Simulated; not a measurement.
# The F-CC-F chair monolayer between two gates

How does the F-CC-F chair monolayer take up charge from its gate?

Program: an electronic-structure code. Level of theory: plane-wave DFT, PBE-D3(BJ), built-in PAW, in the first sound run; inputs show where later runs differ. Results are calculated unless marked as measured.

### 1. Set-up

The cell holds 4 atoms: 2 F and 2 C. Cell: a = 2.508 Å, b = 2.508 Å, c = 37.367 Å, α = 90.0°, β = 90.0°, γ = 120.0°. Vacuum lies along c.

### 2. Relaxing the slab

The starting cell is a guess, so the in-plane lattice and the atoms are relaxed first, with the slab cut off from its images along the normal.

input.yaml

```yaml
crystal:
  lattice:
    - [2.508, 0.0, 0.0]
    - [-1.254, 2.1719917127, 0.0]
    - [0.0, 0.0, 37.3666666664]
  atoms:
    - { symbol: F, position: [0.6666666667, 0.3333333333, 0.4576271186] }
    - { symbol: C, position: [0.6666666667, 0.3333333333, 0.493220339] }
    - { symbol: C, position: [0.3333333333, 0.6666666667, 0.506779661] }
    - { symbol: F, position: [0.3333333333, 0.6666666667, 0.5423728814] }
  periodic: [true, true, false]
kpoints:
  mp_grid: { grid: [18, 18, 1] }
hamiltonian:
  xc: pbe
  dispersion: d3bj
scf:
  occupations: { method: fermi_dirac, width: 0.05 }
  convergence: { dr2_threshold: 1.0e-09 }
relax:
  f_tol: 0.004
  max_steps: 90
  cell: {}
output:
  write_potential: true
  write_density: true
  volumetric_format: npy
```

The run is started by

```
$ dft run input.yaml --threads 4 --pin off --max-ram 8192MiB --backend cpu --events-out ev --progress --plain --runs-dir out
```

Numbers of over 12 decimals in the logs are rounded to 6 here.

Output:

```text
Warning: relax.cell: scf.convergence.dr2_threshold = 1e-9 eV is looser than the 2.30732254333e-10 eV advised for a relaxation that steers and ends on the stress (1e-10 eV for each atom of the cell: 4, times the square of relax.cell.stress_2d_tol = 0.05 N/m over 13.2 Å (the atoms' height at the walk's start and 5 Å past either face), 3.797e-2 GPa, over a crystal's default 0.05). What an SCF threshold leaves in a stress goes as its square root, and in the free energy as the threshold itself, and one threshold admits the most on a small cell: [figures from the program's tests cut] Set scf.convergence.dr2_threshold to 2.30732254333e-10 eV or tighter. [rest of the remark cut]
Engine: dft, aarch64-unknown-linux-gnu
Pseudopotentials: kind: paw
Pseudopotential: F, paw, valence charge 7, recommended cutoff 420 eV (normal), F.paw
Pseudopotential: C, paw, valence charge 4, recommended cutoff 420 eV (normal), C.paw
Functional definition: PBE
  parameter kappa = 0.804
  parameter beta = 0.066725
  exchange = pbe_x(kappa = kappa, mu = beta*pi^2/3)
  correlation = pbe_c(beta = beta)
Crystal: 4 atoms, lattice volume = 203.550 Å³
Basis set: ecut = 420 eV, 3983 PW (Γ), exchange–correlation on 36×36×500 points (8 copies of the dense FFT grid, shifted against one another)
Bands: 15, of which v1, the nominal top of the filled ones, is band 11 counted from 1 (10 counted from 0)
Symmetry: 12 space group operations
Space group: P-3m1 (ITA 164), of the structure as read, at distance tolerance 5.9e-5 Å
k-points: 37 of 324
Non-local potential: F, projectors of the file, l = 0: 2, l = 1: 2, l = 2: 1
Non-local potential: C, projectors of the file, l = 0: 2, l = 1: 2, l = 2: 1
PAW form: soft (Blöchl's): semilocal exchange-correlation on the pseudo side does not see the compensation charge
PAW one-centre angular grid: F, 110 points (default); XC on 64 Gauss nodes
PAW one-centre angular grid: C, 110 points (default); XC on 64 Gauss nodes
Initial density: superposition of atomic densities (neutral atoms: chi_scale 0, normalization atom), corrected by the library's trained network
Initial wavefunctions: pseudopotential atomic-orbital guess
Functional: x = pbe(κ = 0.804, μ = 0.219515), c = pbe(β = 0.066725)
SCF iter   1: F=—  HF=-2116.414217 eV  |F-HF|=—  |Δ(HF+E_count)|=         —  Δρ=3.70e-3  dr2=1.25e-2  ethr=1.77e-3  ⟨swp⟩=11.9  Hψ=5182  notcnv=0
preconditioner: auto → Resta (q_TF=auto, 1.883 Å⁻¹)  ε∞=1.4  [insulator: Δε(μ)=3.285 eV  Ē_g=19.249 eV  σ=0.050 eV  W_gap=1.00  n_scr=22 (ndim 8)  ℏωp=12.2 eV  f_vac=0.836  D(μ)=0.00/eV (n_scr^D=0)  ε∞_Penn≈1.4  vacuum switching on, ρ_ref=2.7e-2 e/Å³]
SCF iter   2: F=—  HF=-2116.412866 eV  |F-HF|=—  |Δ(HF+E_count)|=   1.35e-3  Δρ=1.84e-3  dr2=2.83e-3  ethr=5.68e-5  ⟨swp⟩=4.3  Hψ=1755  notcnv=0  defer=3
SCF iter   3: F=—  HF=-2116.413123 eV  |F-HF|=—  |Δ(HF+E_count)|=   2.57e-4  Δρ=7.13e-4  dr2=5.68e-4  ethr=1.29e-5  ⟨swp⟩=3.2  Hψ=1203  notcnv=0
SCF iter   4: F=—  HF=-2116.413631 eV  |F-HF|=—  |Δ(HF+E_count)|=   5.07e-4  Δρ=6.62e-5  dr2=4.38e-6  ethr=2.58e-6  ⟨swp⟩=5.2  Hψ=1537  notcnv=0
SCF iter   5: F=—  HF=-2116.413584 eV  |F-HF|=—  |Δ(HF+E_count)|=   4.67e-5  Δρ=1.87e-5  dr2=4.29e-7  ethr=1.99e-8  ⟨swp⟩=3.7  Hψ=1731  notcnv=0
SCF iter   6: F=—  HF=-2116.413520 eV  |F-HF|=—  |Δ(HF+E_count)|=   6.40e-5  Δρ=4.76e-6  dr2=2.12e-8  ethr=1.95e-9  ⟨swp⟩=2.7  Hψ=1103  notcnv=0
SCF iter   7: F=-2116.413520 eV  HF=-2116.413520 eV  |F-HF|=2.72e-10  |Δ(HF+E_count)|=   6.96e-8  Δρ=3.99e-7  dr2=1.54e-10  ethr=4.55e-12  ⟨swp⟩=10.3  Hψ=5210  notcnv=0
SCF 1 converged in 7 iterations: F = -2116.413520 eV  dr2 = 1.54e-10
  greatest PAW one-centre occupation: 0.935 electrons in one spin orbital (limit 2), on the F atom at site 3 (counted from 0), in its partial waves of l = 0
relax step   1: F+E_penalty+E_count = -2116.41352003 eV  Δ(F+E_penalty+E_count) = +0.000e0 eV  max|allowed force component| = 1.756e0 eV/Å  Δτ_max = 0.0000 Å  P = +11.178 N/m  Ω = 203.550 Å³  fix = [c, alpha, beta]  reactions: c +0.000 N/m  (7 SCF iters, accepted)
Crystal: 4 atoms, lattice volume = 211.927 Å³
Basis set: ecut = 420 eV, 4247 PW (Γ), exchange–correlation on 36×36×500 points (8 copies of the dense FFT grid, shifted against one another)
Initial density: handed on by an earlier stage of this run
Initial wavefunctions: those handed on with the density
iter 1 solved again at ethr=1.66e-4 eV; its pass at ethr=3.10e-3 eV (dr2=3.66e-2 eV) is discarded
SCF iter   1: F=—  HF=-2116.567640 eV  |F-HF|=—  |Δ(HF+E_count)|=         —  Δρ=5.06e-3  dr2=3.70e-2  ethr=1.66e-4  ⟨swp⟩=3.0  Hψ=4681  notcnv=0  defer=3
preconditioner: auto → Resta (q_TF=auto, 1.870 Å⁻¹)  ε∞=1.4  [insulator: Δε(μ)=3.182 eV  Ē_g=18.772 eV  σ=0.050 eV  W_gap=1.00  n_scr=22 (ndim 8)  ℏωp=12.0 eV  f_vac=0.839  D(μ)=0.00/eV (n_scr^D=0)  ε∞_Penn≈1.4  vacuum switching on, ρ_ref=2.6e-2 e/Å³]
SCF iter   2: F=—  HF=-2116.557208 eV  |F-HF|=—  |Δ(HF+E_count)|=   1.04e-2  Δρ=2.16e-3  dr2=3.75e-3  ethr=1.66e-4  ⟨swp⟩=4.2  Hψ=1250  notcnv=0  defer=3
SCF iter   3: F=—  HF=-2116.557196 eV  |F-HF|=—  |Δ(HF+E_count)|=   1.18e-5  Δρ=9.44e-4  dr2=8.38e-4  ethr=1.70e-5  ⟨swp⟩=2.9  Hψ=1347  notcnv=0
SCF iter   4: F=—  HF=-2116.557100 eV  |F-HF|=—  |Δ(HF+E_count)|=   9.62e-5  Δρ=2.90e-4  dr2=6.73e-5  ethr=3.81e-6  ⟨swp⟩=3.2  Hψ=1187  notcnv=0
SCF iter   5: F=—  HF=-2116.557151 eV  |F-HF|=—  |Δ(HF+E_count)|=   5.11e-5  Δρ=6.13e-5  dr2=2.24e-6  ethr=3.06e-7  ⟨swp⟩=3.1  Hψ=1246  notcnv=0
SCF iter   6: F=—  HF=-2116.557086 eV  |F-HF|=—  |Δ(HF+E_count)|=   6.47e-5  Δρ=7.18e-6  dr2=6.65e-8  ethr=1.02e-8  ⟨swp⟩=3.1  Hψ=1239  notcnv=0
SCF iter   7: F=-2116.557086 eV  HF=-2116.557086 eV  |F-HF|=4.05e-11  |Δ(HF+E_count)|=   4.46e-8  Δρ=7.22e-7  dr2=6.96e-10  ethr=4.55e-12  ⟨swp⟩=10.4  Hψ=5287  notcnv=0
SCF 2 converged in 7 iterations: F = -2116.557086 eV  dr2 = 6.96e-10
  greatest PAW one-centre occupation: 0.934 electrons in one spin orbital (limit 2), on the F atom at site 3 (counted from 0), in its partial waves of l = 0
relax step   2: F+E_penalty+E_count = -2116.55708612 eV  Δ(F+E_penalty+E_count) = -1.436e-1 eV  max|allowed force component| = 8.167e-1 eV/Å  Δτ_max = 0.0160 Å  P = +3.895 N/m  Ω = 211.927 Å³  energy of the carried Pulay correction = -1.066e-2 eV  fix = [c, alpha, beta]  reactions: c +0.000 N/m  (7 SCF iters, accepted)
Crystal: 4 atoms, lattice volume = 216.272 Å³
Basis set: ecut = 420 eV, 4343 PW (Γ), exchange–correlation on 36×36×500 points (8 copies of the dense FFT grid, shifted against one another)
iter 1 solved again at ethr=7.81e-5 eV; its pass at ethr=3.10e-3 eV (dr2=1.72e-2 eV) is discarded
[...]
relax step   4: F+E_penalty+E_count = -2116.58190598 eV  Δ(F+E_penalty+E_count) = +6.113e-4 eV  max|allowed force component| = 2.851e-2 eV/Å  Δτ_max = 0.0027 Å  P = -0.142 N/m  Ω = 217.129 Å³  energy of the carried Pulay correction = -1.706e-2 eV  fix = [c, alpha, beta]  reactions: c -0.000 N/m  (7 SCF iters, accepted)
[...]
relax step   5: F+E_penalty+E_count = -2116.58231316 eV  Δ(F+E_penalty+E_count) = -4.072e-4 eV  max|allowed force component| = 2.496e-2 eV/Å  Δτ_max = 0.0012 Å  P = +0.057 N/m  Ω = 216.839 Å³  energy of the carried Pulay correction = -1.671e-2 eV  fix = [c, alpha, beta]  reactions: c +0.000 N/m  (5 SCF iters, accepted)
[...]
relax step   6: F+E_penalty+E_count = -2116.58223427 eV  Δ(F+E_penalty+E_count) = +7.889e-5 eV  max|allowed force component| = 2.920e-4 eV/Å  Δτ_max = 0.0003 Å  P = +0.001 N/m  Ω = 216.915 Å³  energy of the carried Pulay correction = -1.680e-2 eV  fix = [c, alpha, beta]  reactions: c +0.000 N/m  (5 SCF iters, accepted)
[...]
relax step   7: F+E_penalty+E_count = -2116.60893893 eV  Δ(F+E_penalty+E_count) = -2.670e-2 eV  max|allowed force component| = 6.351e-3 eV/Å  Δτ_max = 0.0000 Å  P = +0.959 N/m  Ω = 216.915 Å³  fix = [c, alpha, beta]  reactions: c +0.000 N/m  stress off target by 9.59e-1 N/m on what of the cell is left free  SCF on the basis re-selected at this cell (its energy is not comparable with the rows above)  (6 SCF iters)
[...]
relax step   8: F+E_penalty+E_count = -2116.60846470 eV  Δ(F+E_penalty+E_count) = +4.742e-4 eV  max|allowed force component| = 9.077e-4 eV/Å  Δτ_max = 0.0001 Å  P = +0.108 N/m  Ω = 218.250 Å³  energy of the carried Pulay correction = -1.658e-3 eV  fix = [c, alpha, beta]  reactions: c +0.000 N/m  (6 SCF iters, accepted)
[...]
relax step   9: F+E_penalty+E_count = -2116.60824959 eV  Δ(F+E_penalty+E_count) = +2.151e-4 eV  max|allowed force component| = 9.256e-4 eV/Å  Δτ_max = 0.0001 Å  P = -0.004 N/m  Ω = 218.430 Å³  energy of the carried Pulay correction = -1.889e-3 eV  fix = [c, alpha, beta]  reactions: c -0.000 N/m  (5 SCF iters, accepted)
iter 1 solved again at ethr=1.97e-7 eV; its pass at ethr=3.10e-3 eV (dr2=4.34e-5 eV) is discarded
SCF iter   1: F=—  HF=-2116.609871 eV  |F-HF|=—  |Δ(HF+E_count)|=         —  Δρ=4.46e-5  dr2=5.44e-7  ethr=1.97e-7  ⟨swp⟩=5.4  Hψ=7344  notcnv=0
preconditioner: auto → Resta (q_TF=auto, 1.861 Å⁻¹)  ε∞=1.4  [insulator: Δε(μ)=3.204 eV  Ē_g=18.343 eV  σ=0.050 eV  W_gap=1.00  n_scr=22 (ndim 8)  ℏωp=11.8 eV  f_vac=0.838  D(μ)=0.00/eV (n_scr^D=0)  ε∞_Penn≈1.4  vacuum switching on, ρ_ref=2.4e-2 e/Å³]
SCF iter   2: F=—  HF=-2116.610077 eV  |F-HF|=—  |Δ(HF+E_count)|=   2.06e-4  Δρ=1.98e-5  dr2=1.40e-7  ethr=2.47e-9  ⟨swp⟩=3.1  Hψ=1273  notcnv=0
SCF iter   3: F=—  HF=-2116.610138 eV  |F-HF|=—  |Δ(HF+E_count)|=   6.11e-5  Δρ=8.35e-6  dr2=4.47e-8  ethr=6.35e-10  ⟨swp⟩=3.3  Hψ=1255  notcnv=0
SCF iter   4: F=—  HF=-2116.610153 eV  |F-HF|=—  |Δ(HF+E_count)|=   1.54e-5  Δρ=1.33e-6  dr2=1.09e-9  ethr=2.03e-10  ⟨swp⟩=3.2  Hψ=1211  notcnv=0
iter 5 met the thresholds in force, and the SCF goes on: an eigenvalue changes by 2.70 meV, over its tolerance of 1.00 meV (output.eigenvalues, Limitations)
SCF iter   5: F=-2116.610155 eV  HF=-2116.610155 eV  |F-HF|=3.88e-8  |Δ(HF+E_count)|=   1.41e-6  Δρ=1.53e-7  dr2=1.04e-11  ethr=4.55e-12  ⟨swp⟩=19.2  Hψ=5284  notcnv=0
SCF iter   6: F=-2116.610155 eV  HF=-2116.610155 eV  |F-HF|=4.09e-11  |Δ(HF+E_count)|=   3.89e-8  Δρ=2.60e-8  dr2=3.19e-13  ethr=1.00e-12  ⟨swp⟩=8.2  Hψ=3480  notcnv=0
SCF 10 converged in 6 iterations: F = -2116.610155 eV  dr2 = 3.19e-13
relax step  10: F+E_penalty+E_count = -2116.61015490 eV  Δ(F+E_penalty+E_count) = -1.905e-3 eV  max|allowed force component| = 1.370e-3 eV/Å  Δτ_max = 0.0000 Å  P = +0.023 N/m  Ω = 218.430 Å³  fix = [c, alpha, beta]  reactions: c +0.000 N/m  stress off target by 2.32e-2 N/m on what of the cell is left free  SCF on the basis re-selected at this cell (its energy is not comparable with the rows above)  (6 SCF iters)
basis re-selected at this cell: Δ(F+E_penalty+E_count) = -1.905e-3 eV, ΔP = +0.027 N/m vs the last step (what re-selecting the basis moved, of the pressure what is left beyond the Pulay correction that the steps carried, after the strain that the cell walked since its last selection, with what the two solves' SCF thresholds leave and, on support functions, any second-order correction that the steps lacked; it is no m [...]
WARN: The output density's exchange-correlation potential varies sharply where the density is thin. Do not read a vacuum level from v_tot or v_xc, or from such a field of the output density. On a cell that repeats whose density bears no net charge and no dipole along the vacuum's axis use v_es (v_loc + v_h of the components); under efield.dipole_correction with no amplitude use v_es + v_field, which holds any externa [...]
SCF converged after 6 iterations
an eigenvalue changed by more than its tolerance at an iteration that met the thresholds in force, so the SCF went on 1 time: the last check found none over its tolerance
Free energy (F): -2116.610155 eV
Harris-Foulkes:  -2116.610155 eV  (|F-HF|=4.09e-11)
Internal energy: -2116.610155 eV  (E = F + TS)
E sigma→0 (E₀):  -2116.610155 eV
Fermi energy:    -6.065522 eV
--- Per-component energies (eV) ---
  E_band       = -382.202068
  E_kinetic    = 591.489070
  E_local      = -59562.117269  (includes V_loc(G=0)·N_el)
  E_nonlocal   = 199.519363
  E_hartree    = 29427.539414
  E_xc         = -254.074562
  E_vxc        = -321.672809  (∫ρ·V_xc dr)
  E_paw        = -598.728885  (= ΣΔE_a)
  E_vpaw       = -144.503380  (= ΣTr[D̂ρ^β])
  E_aug_tail   = 0.004120  (compensation charges beyond the density's cutoff)
  E_ewald      = 28080.055075
  E_disp       = -0.296480  (pairwise vdW)
  E_smearing   = -0.000000  (= −TS)
  E_closure    = -0.000000  (closes the sum)
  Σ components = -2116.610155   (vs F -2116.610155, Δ=0.00e0)
--- Forces (eV/Å), atoms counted from 1 ---
  atom   1  F     -0.00000000    -0.00000000    -0.00046274
  atom   2  C      0.00000000     0.00000000    -0.00136971
  atom   3  C      0.00000000    -0.00000000     0.00136971
  atom   4  F      0.00000000     0.00000000     0.00046274
  max |Σ_I F_I| component: 4.63e-18 eV/Å
--- 2D stress c σ (N/m, compression-positive) ---
        0.023159      -0.000000      -0.000000
       -0.000000       0.023159       0.000000
       -0.000000       0.000000       0.000000
  P = ½ c Tr σ = 0.0232 N/m
--- Band table (eV; the first three rows and the last of 37) ---
  k-point 0: bands = [... 7 lower, -10.7984, -10.7984, -7.6941, -7.6941, -4.4907, -0.2932, -0.2912, -0.2912]
  k-point 1: bands = [... 7 lower, -10.8534, -10.8096, -7.9142, -7.7716, -4.3122, -0.2995, -0.1693, -0.0818]
  k-point 2: bands = [... 7 lower, -11.0119, -10.8442, -8.4536, -7.9705, -3.8979, -0.2454 (-0.2453°), 0.0873, 0.2486]
  k-point 36: bands = [... 7 lower, -12.7347, -11.3634, -11.3634, -10.6951, 1.2578, 1.2578, 3.2844, 4.8211]
  ° read free of the cell's end (the report's vacuum.weakly_bound_levels)
--- Relaxed structure (8 steps of the walk, 8 accepted, 2 SCFs on fresh bases) ---
  F+E_penalty+E_count = -2116.61015490 eV   max|allowed force component| = 1.370e-3 eV/Å   (the final SCF, on the basis selected at the relaxed cell)
  cell:  # Å, volume = 218.4303 Å³
    - [2.598059, 0.0, 0]
    - [-1.299029, 2.249985, 0]
    - [0, 0, 37.3666666664]
  atoms:
    - { symbol: F, position: [0.666667, 0.333333, 0.456711] }
    - { symbol: C, position: [0.666667, 0.333333, 0.493414] }
    - { symbol: C, position: [0.333333, 0.666667, 0.506586] }
    - { symbol: F, position: [0.333333, 0.666667, 0.543289] }
```

The job ended after 19 s (4 threads of Arm Neoverse V1, shared host; peak memory 0.54 GiB).

Step by step:

```tsv
step	energy less that of the first step (eV)	largest force component (eV/Å)	volume (Å³)
1	0.0000	1.7563	203.55
2	-0.1436	0.8167	211.93
3	-0.1690	0.1275	216.27
4	-0.1684	0.0285	217.13
5	-0.1688	0.0250	216.84
6	-0.1687	0.0003	216.91
7*	-0.1954	0.0064	216.91
8	-0.1949	0.0009	218.25
9	-0.1947	0.0009	218.43
10*	-0.1966	0.0014	218.43
```

Relaxation steps marked * repeat the geometry before them on a plane-wave basis chosen anew for their cell, so energy and pressure can jump there.

Forces are held to the 12 operations that the run works with; a distortion that breaks them can't arise in this run.

```tsv
cell as run	before	after	change
a (Å)	2.508	2.598	+3.6 %
b (Å)	2.508	2.598	+3.6 %
```

The atoms that moved most (Å, along periodic axes as changes of fractional coordinates times the final cell, across vacuum about the mean position):

```tsv
atom	dx	dy	dz	length
F4	0.000	0.000	0.034	0.034
F1	0.000	0.000	-0.034	0.034
C3	0.000	0.000	-0.007	0.007
C2	0.000	0.000	0.007	0.007
```

The relaxed structure:

```xyz
4
Lattice="2.5981 0.0000 0.0000 -1.2990 2.2500 0.0000 0.0000 0.0000 37.3667" Properties=species:S:1:pos:R:3
F     1.2990    0.7500   17.0658
C     1.2990    0.7500   18.4372
C     0.0000    1.5000   18.9294
F     0.0000    1.5000   20.3009
```

Numbers from this step:

```yaml
gap_on_the_k_mesh: 3.203 eV
```

The lattice constant a goes from 2.508 to 2.598 Å.

[end of part 1 of 3]

[Logs are printed without paths, hosts, clocks, repeated set-up lines and the standing remarks that a program may print on its own settings, such as how far it seeks lower states.]

[Hosts, paths, dates, database ids (printed as entryN), source tags and the programs' standing remarks are cut or masked in the printed files.]

[Maps of the electrostatic potential energy from the program leave out the sawtooth potential of an applied field or a dipole correction, so their vacuum need not be flat; planar profiles and work functions include it.]
